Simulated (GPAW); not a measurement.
## Work function of Ta2NOS MXene monolayer at several levels

Wanted: work functions and dipole of Ta2NOS MXene monolayer, with the cost of each level.

Program: GPAW 26.7.0. Level of theory: GPAW, PAW setups; layer in a repeated cell with vacuum, relaxation of atoms and in-plane cell, in the first sound run; inputs show where later runs differ. Results are calculated unless marked as measured.

Report form: the programs' logs are mostly left out.

### Step 1. Set-up

The cell holds 5 atoms: 1 S, 2 Ta, 1 N and 1 O. Its edges and angles: a = 3.155 Å, b = 3.155 Å, c = 23.533 Å, α = 90.0°, β = 90.0°, γ = 120.0°. Vacuum lies along c.

### Step 2. Relaxation

The atoms are relaxed first, since the surface dipole, and with it the work function, follows the positions of the outer layers.

run.py

```python
import json
import numpy as np
from ase import Atoms
from ase.filters import FrechetCellFilter
from ase.optimize import BFGS
from gpaw import GPAW, PW

slab = Atoms(
    ['S', 'Ta', 'N', 'Ta', 'O'],
    positions=[
        [-0.00000, 1.82130, 9.00000],
        [1.57729, 0.91065, 10.82737],
        [0.00000, 0.00000, 12.07208],
        [-0.00000, 1.82130, 13.31679],
        [1.57729, 0.91065, 14.53293]],
    cell=[[3.15458, 0.0, 0.0], [-1.57729, 2.73195, 0.0], [0.0, 0.0, 23.5329]],
    pbc=[True, True, True])

slab.calc = GPAW(mode=PW(600), xc='PBE', kpts={'size': (12, 12, 1), 'gamma': True},
                 occupations={'name': 'fermi-dirac', 'width': 0.05}, nbands='160%',
                 convergence={'density': 1e-05}, maxiter=200,
                 symmetry={'tolerance': 1e-3}, txt='slab.txt')
result = {}
# The in-plane cell is free; stress needs a cell that repeats along all three vectors
path = []
opt = BFGS(FrechetCellFilter(slab, mask=[1, 1, 0, 0, 0, 1]), maxstep=0.2)
opt.attach(lambda: path.append((slab.get_potential_energy(), slab.positions.tolist(), slab.get_forces().tolist())))
result['relaxed'] = bool(opt.run(fmax=0.02, steps=45))
result['path'] = path
result['cell'] = slab.cell.tolist()
print('in-plane lattice', slab.cell.cellpar().round(4)[[0, 1, 5]])
energy = slab.get_potential_energy()
fermi = slab.calc.get_fermi_level()
v = slab.calc.get_electrostatic_potential().mean((0, 1)) - fermi
n = slab.calc.get_pseudo_density().mean((0, 1))
L = slab.cell[2, 2]
z = np.arange(len(v)) * L / len(v)
low, high = slab.positions[:, 2].min(), slab.positions[:, 2].max()
below, above = np.interp([low - 6.8, high + 6.8], z, v)
slopes = [np.interp(x, z, np.gradient(v, z)) for x in (low - 6.8, high + 6.8)]
eps = np.array([[slab.calc.get_eigenvalues(k, s) for k in range(len(slab.calc.get_ibz_k_points()))]
                for s in range(slab.calc.get_number_of_spins())]) - fermi
top, bottom = eps[eps < 0].max(), eps[eps > 0].min()
dipole = slab.get_dipole_moment()[2]
print(f'energy {energy:.4f} eV, Fermi level {fermi:.4f} eV, dipole {dipole:.5f} e A')
print(f'potential 6.8 A off the faces, from the Fermi level: lower {below:.4f} eV, upper {above:.4f} eV')
print(f'slope of the potential there: lower {slopes[0]:.5f}, upper {slopes[1]:.5f} eV/A')
print(f'nearest levels on the mesh: {top:.4f} and {bottom:.4f} eV')
print('magnetic moment', round(slab.get_magnetic_moment(), 3))
result.update(energy=energy, fermi=fermi, dipole=dipole, below=below, above=above, slopes=slopes, edges=[top, bottom],
              z=z.tolist(), v=v.tolist(), n=n.tolist(), positions=slab.positions.tolist(),
              forces=slab.get_forces(apply_constraint=False).tolist(), moments=slab.get_magnetic_moments().tolist())
json.dump(result, open('result.json', 'w'))
```

Command:

```
OMP_NUM_THREADS=1 OPENBLAS_NUM_THREADS=1 python run.py
```

Elapsed: 22 min, on 1 thread of Arm Neoverse V1, shared host; peak memory 0.68 GiB.

This step gave:

* dipole along the normal: -7.66e-5 e·Å
* levels nearest the Fermi level on the mesh: -0.02885, 0.05402 eV from the Fermi level

The electrostatic potential energy of an electron (without an applied field's), less the Fermi level, planar mean oscillates, so the rows of the table below give means over windows of 1 Å about each position, cut where the curve ends. Its maxima inside the range that stand out by 2 % of the span (Å: eV): 9.9: -6.25, 11.7: -9.29, 12.5: -11.9, 14.0: -11.9. Its minima: 9.2: -19.1, 10.9: -23.9, 12.1: -15.2, 13.2: -24.6, 14.2: -12.7.

The electrostatic potential energy of an electron (without an applied field's), less the Fermi level, planar mean by z; means over each step:

```csv
z (Å),"electrostatic potential energy of an electron (without an applied field's), less the Fermi level, planar mean (eV)"
0,5.04
1,5.04
2,5.04
3,5.04
4,5.04
5,5.04
6,5.04
7,4.98
8,3.55
9,-11.3
10,-9.67
11,-19.5
12,-12.1
13,-19.6
14,-13.2
15,1.71
16,4.95
17,5.03
18,5.04
19,5.04
20,5.04
21,5.04
22,5.04
23,5.04
```

The pseudo valence density, planar mean oscillates, so the rows of the table below give means over windows of 1 Å about each position, cut where the curve ends. Its maxima inside the range that stand out by 2 % of the span (Å: e/Å³): 9.6: 0.508, 10.8: 1.31, 12.2: 0.767, 13.2: 1.35, 14.3: 0.896. Its minima: 9.9: 0.467, 11.5: 0.614, 12.6: 0.711, 13.8: 0.782.

The pseudo valence density, planar mean by z; means over each step:

```csv
z (Å),"pseudo valence density, planar mean (e/Å³)"
5,7.5e-6
6,1.5e-4
7,0.00346
8,0.0811
9,0.387
10,0.541
11,1.03
12,0.708
13,1.04
14,0.854
15,0.240
16,0.00644
17,1.9e-4
18,7.1e-6
```

The relaxation lowered the energy of the cell by 0.556 eV (energies extrapolated to zero smearing; the optimiser's log prints free energies). The largest force left on a free atom is 0.018 eV/Å.

### Step 3. Plane waves, PBE

The work function is the vacuum plateau of the electrostatic potential less the Fermi level; a dipole layer lets the two faces have plateaus of their own.

This step: GPAW, PAW setups; slab in vacuum (GPAW 26.7.0).

The cell differs from the one that the last finished run ended in (c 23.533 → 23.057 Å).

run.py, as its differences from that of step 2:

```diff
@@ -3,4 +3,2 @@
 from ase import Atoms
-from ase.filters import FrechetCellFilter
-from ase.optimize import BFGS
 from gpaw import GPAW, PW
@@ -10,23 +8,16 @@
     positions=[
-        [-0.00000, 1.82130, 9.00000],
-        [1.57729, 0.91065, 10.82737],
-        [0.00000, 0.00000, 12.07208],
-        [-0.00000, 1.82130, 13.31679],
-        [1.57729, 0.91065, 14.53293]],
-    cell=[[3.15458, 0.0, 0.0], [-1.57729, 2.73195, 0.0], [0.0, 0.0, 23.5329]],
-    pbc=[True, True, True])
+        [-0.00000, 1.84103, 9.00000],
+        [1.59437, 0.92051, 10.63163],
+        [0.00000, 0.00000, 11.88325],
+        [-0.00000, 1.84103, 13.00102],
+        [1.59437, 0.92051, 14.05696]],
+    cell=[[3.18875, 0.0, 0.0], [-1.59437, 2.76154, 0.0], [0.0, 0.0, 23.057]],
+    pbc=[True, True, False])
 
-slab.calc = GPAW(mode=PW(600), xc='PBE', kpts={'size': (12, 12, 1), 'gamma': True},
+slab.calc = GPAW(mode=PW(500), xc='PBE', kpts={'size': (12, 12, 1), 'gamma': True},
                  occupations={'name': 'fermi-dirac', 'width': 0.05}, nbands='160%',
                  convergence={'density': 1e-05}, maxiter=200,
+                 poissonsolver={'dipolelayer': 'xy'},
                  symmetry={'tolerance': 1e-3}, txt='slab.txt')
 result = {}
-# The in-plane cell is free; stress needs a cell that repeats along all three vectors
-path = []
-opt = BFGS(FrechetCellFilter(slab, mask=[1, 1, 0, 0, 0, 1]), maxstep=0.2)
-opt.attach(lambda: path.append((slab.get_potential_energy(), slab.positions.tolist(), slab.get_forces().tolist())))
-result['relaxed'] = bool(opt.run(fmax=0.02, steps=45))
-result['path'] = path
-result['cell'] = slab.cell.tolist()
-print('in-plane lattice', slab.cell.cellpar().round(4)[[0, 1, 5]])
 energy = slab.get_potential_energy()
```

It took 1.8 min on 1 thread; peak memory 0.28 GiB.

Numbers from this step:

- dipole along the normal: 3.71e-5 e·Å
- levels nearest the Fermi level on the mesh: -0.02941, 0.05556 eV from the Fermi level
- upper work function: 5.035 eV
- lower work function: 5.042 eV

The electrostatic potential energy of an electron (without an applied field's), less the Fermi level, planar mean oscillates, so the rows of the table below give means over windows of 0.5 Å about each position, cut where the curve ends. Its maxima inside the range that stand out by 2 % of the span (Å: eV): 9.70: -6.25, 11.43: -9.33, 12.20: -12.0, 13.74: -11.8. Its minima: 9.03: -19.0, 10.66: -23.9, 11.91: -15.2, 12.97: -24.6, 13.93: -12.6.

Electrostatic potential energy of an electron (without an applied field's), less the Fermi level, planar mean against z; means over each step:

z (Å), electrostatic potential energy of an electron (without an applied field's), less the Fermi level, planar mean (eV) and a bar from the least value:
```
      0.0        5.0 ##############################
      0.5        5.0 ##############################
      1.0        5.0 ##############################
      1.5        5.0 ##############################
      2.0        5.0 ##############################
      2.5        5.0 ##############################
      3.0        5.0 ##############################
      3.5        5.0 ##############################
      4.0        5.0 ##############################
      4.5        5.0 ##############################
      5.0        5.0 ##############################
      5.5        5.0 ##############################
      6.0        5.0 ##############################
      6.5        5.0 ##############################
      7.0        4.9 ##############################
      7.5        4.6 #############################
      8.0        2.7 ############################
      8.5       -5.3 ###################
      9.0      -16.9 #######
      9.5       -8.8 ###############
     10.0      -10.5 ##############
     10.5      -21.7 ##
     11.0      -17.4 ######
     11.5      -10.6 #############
     12.0      -13.7 ##########
     12.5      -15.7 ########
     13.0      -23.3 
     13.5      -15.5 ########
     14.0      -11.3 #############
     14.5       -1.0 ########################
     15.0        4.0 #############################
     15.5        4.9 ##############################
     16.0        5.0 ##############################
     16.5        5.0 ##############################
     17.0        5.0 ##############################
     17.5        5.0 ##############################
     18.0        5.0 ##############################
     18.5        5.0 ##############################
     19.0        5.0 ##############################
     19.5        5.0 ##############################
     20.0        5.0 ##############################
     20.5        5.0 ##############################
     21.0        5.0 ##############################
     21.5        5.0 ##############################
     22.0        5.0 ##############################
     22.5        5.0 ##############################
```

Table of pseudo valence density, planar mean by z:

```csv
z (Å),"pseudo valence density, planar mean (e/Å³)"
5.5,4.7e-5
6.0,2.1e-4
6.5,0.00100
7.0,0.00503
7.5,0.0244
8.0,0.119
8.5,0.353
9.0,0.405
9.5,0.494
10.0,0.530
10.5,1.21
11.0,0.894
11.5,0.652
12.0,0.759
12.5,0.774
13.0,1.31
13.5,0.822
14.0,0.892
14.5,0.407
15.0,0.0637
15.5,0.0103
16.0,0.00170
16.5,3.0e-4
17.0,5.6e-5
```

The potential is flat to 6.4e-4 eV/Å where it is read, so the vacuum is wide enough.

### Step 4. Self-consistent run: xc = "LDA"

The same geometry under LDA, to see how far the functional moves the levels against the vacuum.

run.py, as its differences from that of step 3:

```diff
@@ -16,3 +16,3 @@
 
-slab.calc = GPAW(mode=PW(500), xc='PBE', kpts={'size': (12, 12, 1), 'gamma': True},
+slab.calc = GPAW(mode=PW(500), xc='LDA', kpts={'size': (12, 12, 1), 'gamma': True},
                  occupations={'name': 'fermi-dirac', 'width': 0.05}, nbands='160%',
```

Wall time 1.9 min (1 thread); peak memory 0.28 GiB.

Numbers from this step:

* dipole along the normal: -0.007434 e·Å
* levels nearest the Fermi level on the mesh: -0.03167, 0.06194 eV from the Fermi level
* upper work function: 5.453 eV
* lower work function: 5.307 eV

The electrostatic potential energy of an electron (without an applied field's), less the Fermi level, planar mean oscillates, so the rows of the table below give means over windows of 1 Å about each position, cut where the curve ends. Its maxima inside the range that stand out by 2 % of the span (Å: eV): 9.7: -5.93, 11.4: -8.95, 12.2: -11.6, 13.7: -11.4. Its minima: 9.0: -18.8, 10.7: -23.5, 11.9: -14.9, 13.0: -24.1, 13.9: -12.2.

Table of electrostatic potential energy of an electron (without an applied field's), less the Fermi level, planar mean by z; means over each step:

z (Å), electrostatic potential energy of an electron (without an applied field's), less the Fermi level, planar mean (eV) and a bar from the least value:
```
        0        5.3 ##############################
        1        5.3 ##############################
        2        5.3 ##############################
        3        5.3 ##############################
        4        5.3 ##############################
        5        5.3 ##############################
        6        5.3 ##############################
        7        5.2 ##############################
        8        2.2 ##########################
        9      -13.1 ########
       10      -11.6 ##########
       11      -16.7 ####
       12      -12.6 #########
       13      -20.3 
       14       -9.4 #############
       15        4.0 ############################
       16        5.4 ##############################
       17        5.4 ##############################
       18        5.5 ##############################
       19        5.5 ##############################
       20        5.5 ##############################
       21        5.5 ##############################
       22        5.5 ##############################
```

The pseudo valence density, planar mean oscillates, so the rows of the table below give means over windows of 1 Å about each position, cut where the curve ends. Its maxima inside the range that stand out by 2 % of the span (Å: e/Å³): 9.4: 0.505, 10.6: 1.31, 11.9: 0.761, 13.1: 1.33, 14.0: 0.899. Its minima: 9.8: 0.465, 11.3: 0.604, 12.3: 0.714, 13.6: 0.771.

Pseudo valence density, planar mean against z; means over each step:

```csv
z (Å),"pseudo valence density, planar mean (e/Å³)"
5,1.5e-5
6,3.1e-4
7,0.00765
8,0.146
9,0.433
10,0.672
11,0.927
12,0.733
13,1.09
14,0.757
15,0.116
16,0.00286
17,8.0e-5
```

Force by atom:

```csv
atom,x (eV/Å),y (eV/Å),z (eV/Å),size
S1,0.000,0.000,0.654,0.654
Ta2,0.000,0.000,0.284,0.284
N3,0.000,0.000,0.031,0.031
Ta4,0.000,0.000,-0.096,0.096
O5,0.000,0.000,-0.890,0.890
```

The upper face's work function is 5.453 eV, against 5.035 eV in the first plane-wave PBE run at this geometry.

### Step 5. Self-consistent run: xc = "RPBE"

The same geometry under RPBE, to see how far the functional moves the levels against the vacuum.

run.py, as its differences from that of step 4:

```diff
@@ -16,3 +16,3 @@
 
-slab.calc = GPAW(mode=PW(500), xc='LDA', kpts={'size': (12, 12, 1), 'gamma': True},
+slab.calc = GPAW(mode=PW(500), xc='RPBE', kpts={'size': (12, 12, 1), 'gamma': True},
                  occupations={'name': 'fermi-dirac', 'width': 0.05}, nbands='160%',
```

It took 1.8 min on 1 thread; peak memory 0.28 GiB.

Numbers from this step:

| Property | Result |
| --- | --- |
| dipole along the normal | 0.002849 e·Å |
| levels nearest the Fermi level on the mesh | -0.02871, 0.05414 eV from the Fermi level |
| upper work function | 4.877 eV |
| lower work function | 4.942 eV |

The upper face's work function is 4.877 eV, against 5.035 eV in the first plane-wave PBE run at this geometry.

### Step 6. OptPBE vdW: xc = "optPBE-vdW"

The same geometry under optPBE-vdW, to see how far the functional moves the levels against the vacuum (the van der Waals functionals take revPBE setups).

run.py, as its differences from that of step 5:

```diff
@@ -16,3 +16,3 @@
 
-slab.calc = GPAW(mode=PW(500), xc='RPBE', kpts={'size': (12, 12, 1), 'gamma': True},
+slab.calc = GPAW(mode=PW(500), xc='optPBE-vdW', kpts={'size': (12, 12, 1), 'gamma': True},
                  occupations={'name': 'fermi-dirac', 'width': 0.05}, nbands='160%',
```

The job ended after 2.2 min (1 thread; peak memory 0.48 GiB).

This step gave:

- dipole along the normal: -9.40e-4 e·Å
- levels nearest the Fermi level on the mesh: -0.03024, 0.05919 eV from the Fermi level
- upper work function: 5.301 eV
- lower work function: 5.288 eV

The upper face's work function is 5.301 eV, against 5.035 eV in the first plane-wave PBE run at this geometry.

### Step 7. Self-consistent run: xc = "revPBE"

The same geometry under revPBE, to see how far the functional moves the levels against the vacuum.

run.py, as its differences from that of step 6:

```diff
@@ -16,3 +16,3 @@
 
-slab.calc = GPAW(mode=PW(500), xc='optPBE-vdW', kpts={'size': (12, 12, 1), 'gamma': True},
+slab.calc = GPAW(mode=PW(500), xc='revPBE', kpts={'size': (12, 12, 1), 'gamma': True},
                  occupations={'name': 'fermi-dirac', 'width': 0.05}, nbands='160%',
```

Elapsed: 1.8 min, on 1 thread; peak memory 0.28 GiB.

Numbers from this step:

```
dipole along the normal                    : 0.002210 e·Å
levels nearest the Fermi level on the mesh : -0.02899, 0.05489 eV from the Fermi level
upper work function                        : 4.889 eV
lower work function                        : 4.941 eV
```

The upper face's work function is 4.889 eV, against 5.035 eV in the first plane-wave PBE run at this geometry.

### Step 8. Self-consistent run: xc = "vdW-DF2"

The same geometry under vdW-DF2, to see how far the functional moves the levels against the vacuum (the van der Waals functionals take revPBE setups).

run.py, as its differences from that of step 7:

```diff
@@ -16,3 +16,3 @@
 
-slab.calc = GPAW(mode=PW(500), xc='revPBE', kpts={'size': (12, 12, 1), 'gamma': True},
+slab.calc = GPAW(mode=PW(500), xc='vdW-DF2', kpts={'size': (12, 12, 1), 'gamma': True},
                  occupations={'name': 'fermi-dirac', 'width': 0.05}, nbands='160%',
```

Run time: 5.1 min. Hardware: 1 thread; peak memory 0.48 GiB.

Numbers from this step:

```yaml
dipole_along_the_normal: -0.003980 e·Å
levels_nearest_the_fermi_level_on_the_mesh: -0.03158, 0.06186 eV from the Fermi level
upper_work_function: 5.528 eV
lower_work_function: 5.453 eV
```

The upper face's work function is 5.528 eV, against 5.035 eV in the first plane-wave PBE run at this geometry.

(Continued in part 2 of 2.)

[Logs are printed without paths, hosts, clocks, repeated set-up lines and the standing remarks that a program may print on its own settings, such as how far it seeks lower states.]

[Hosts, paths, dates, database ids (printed as entryN), source tags and the programs' standing remarks are cut or masked in the printed files.]
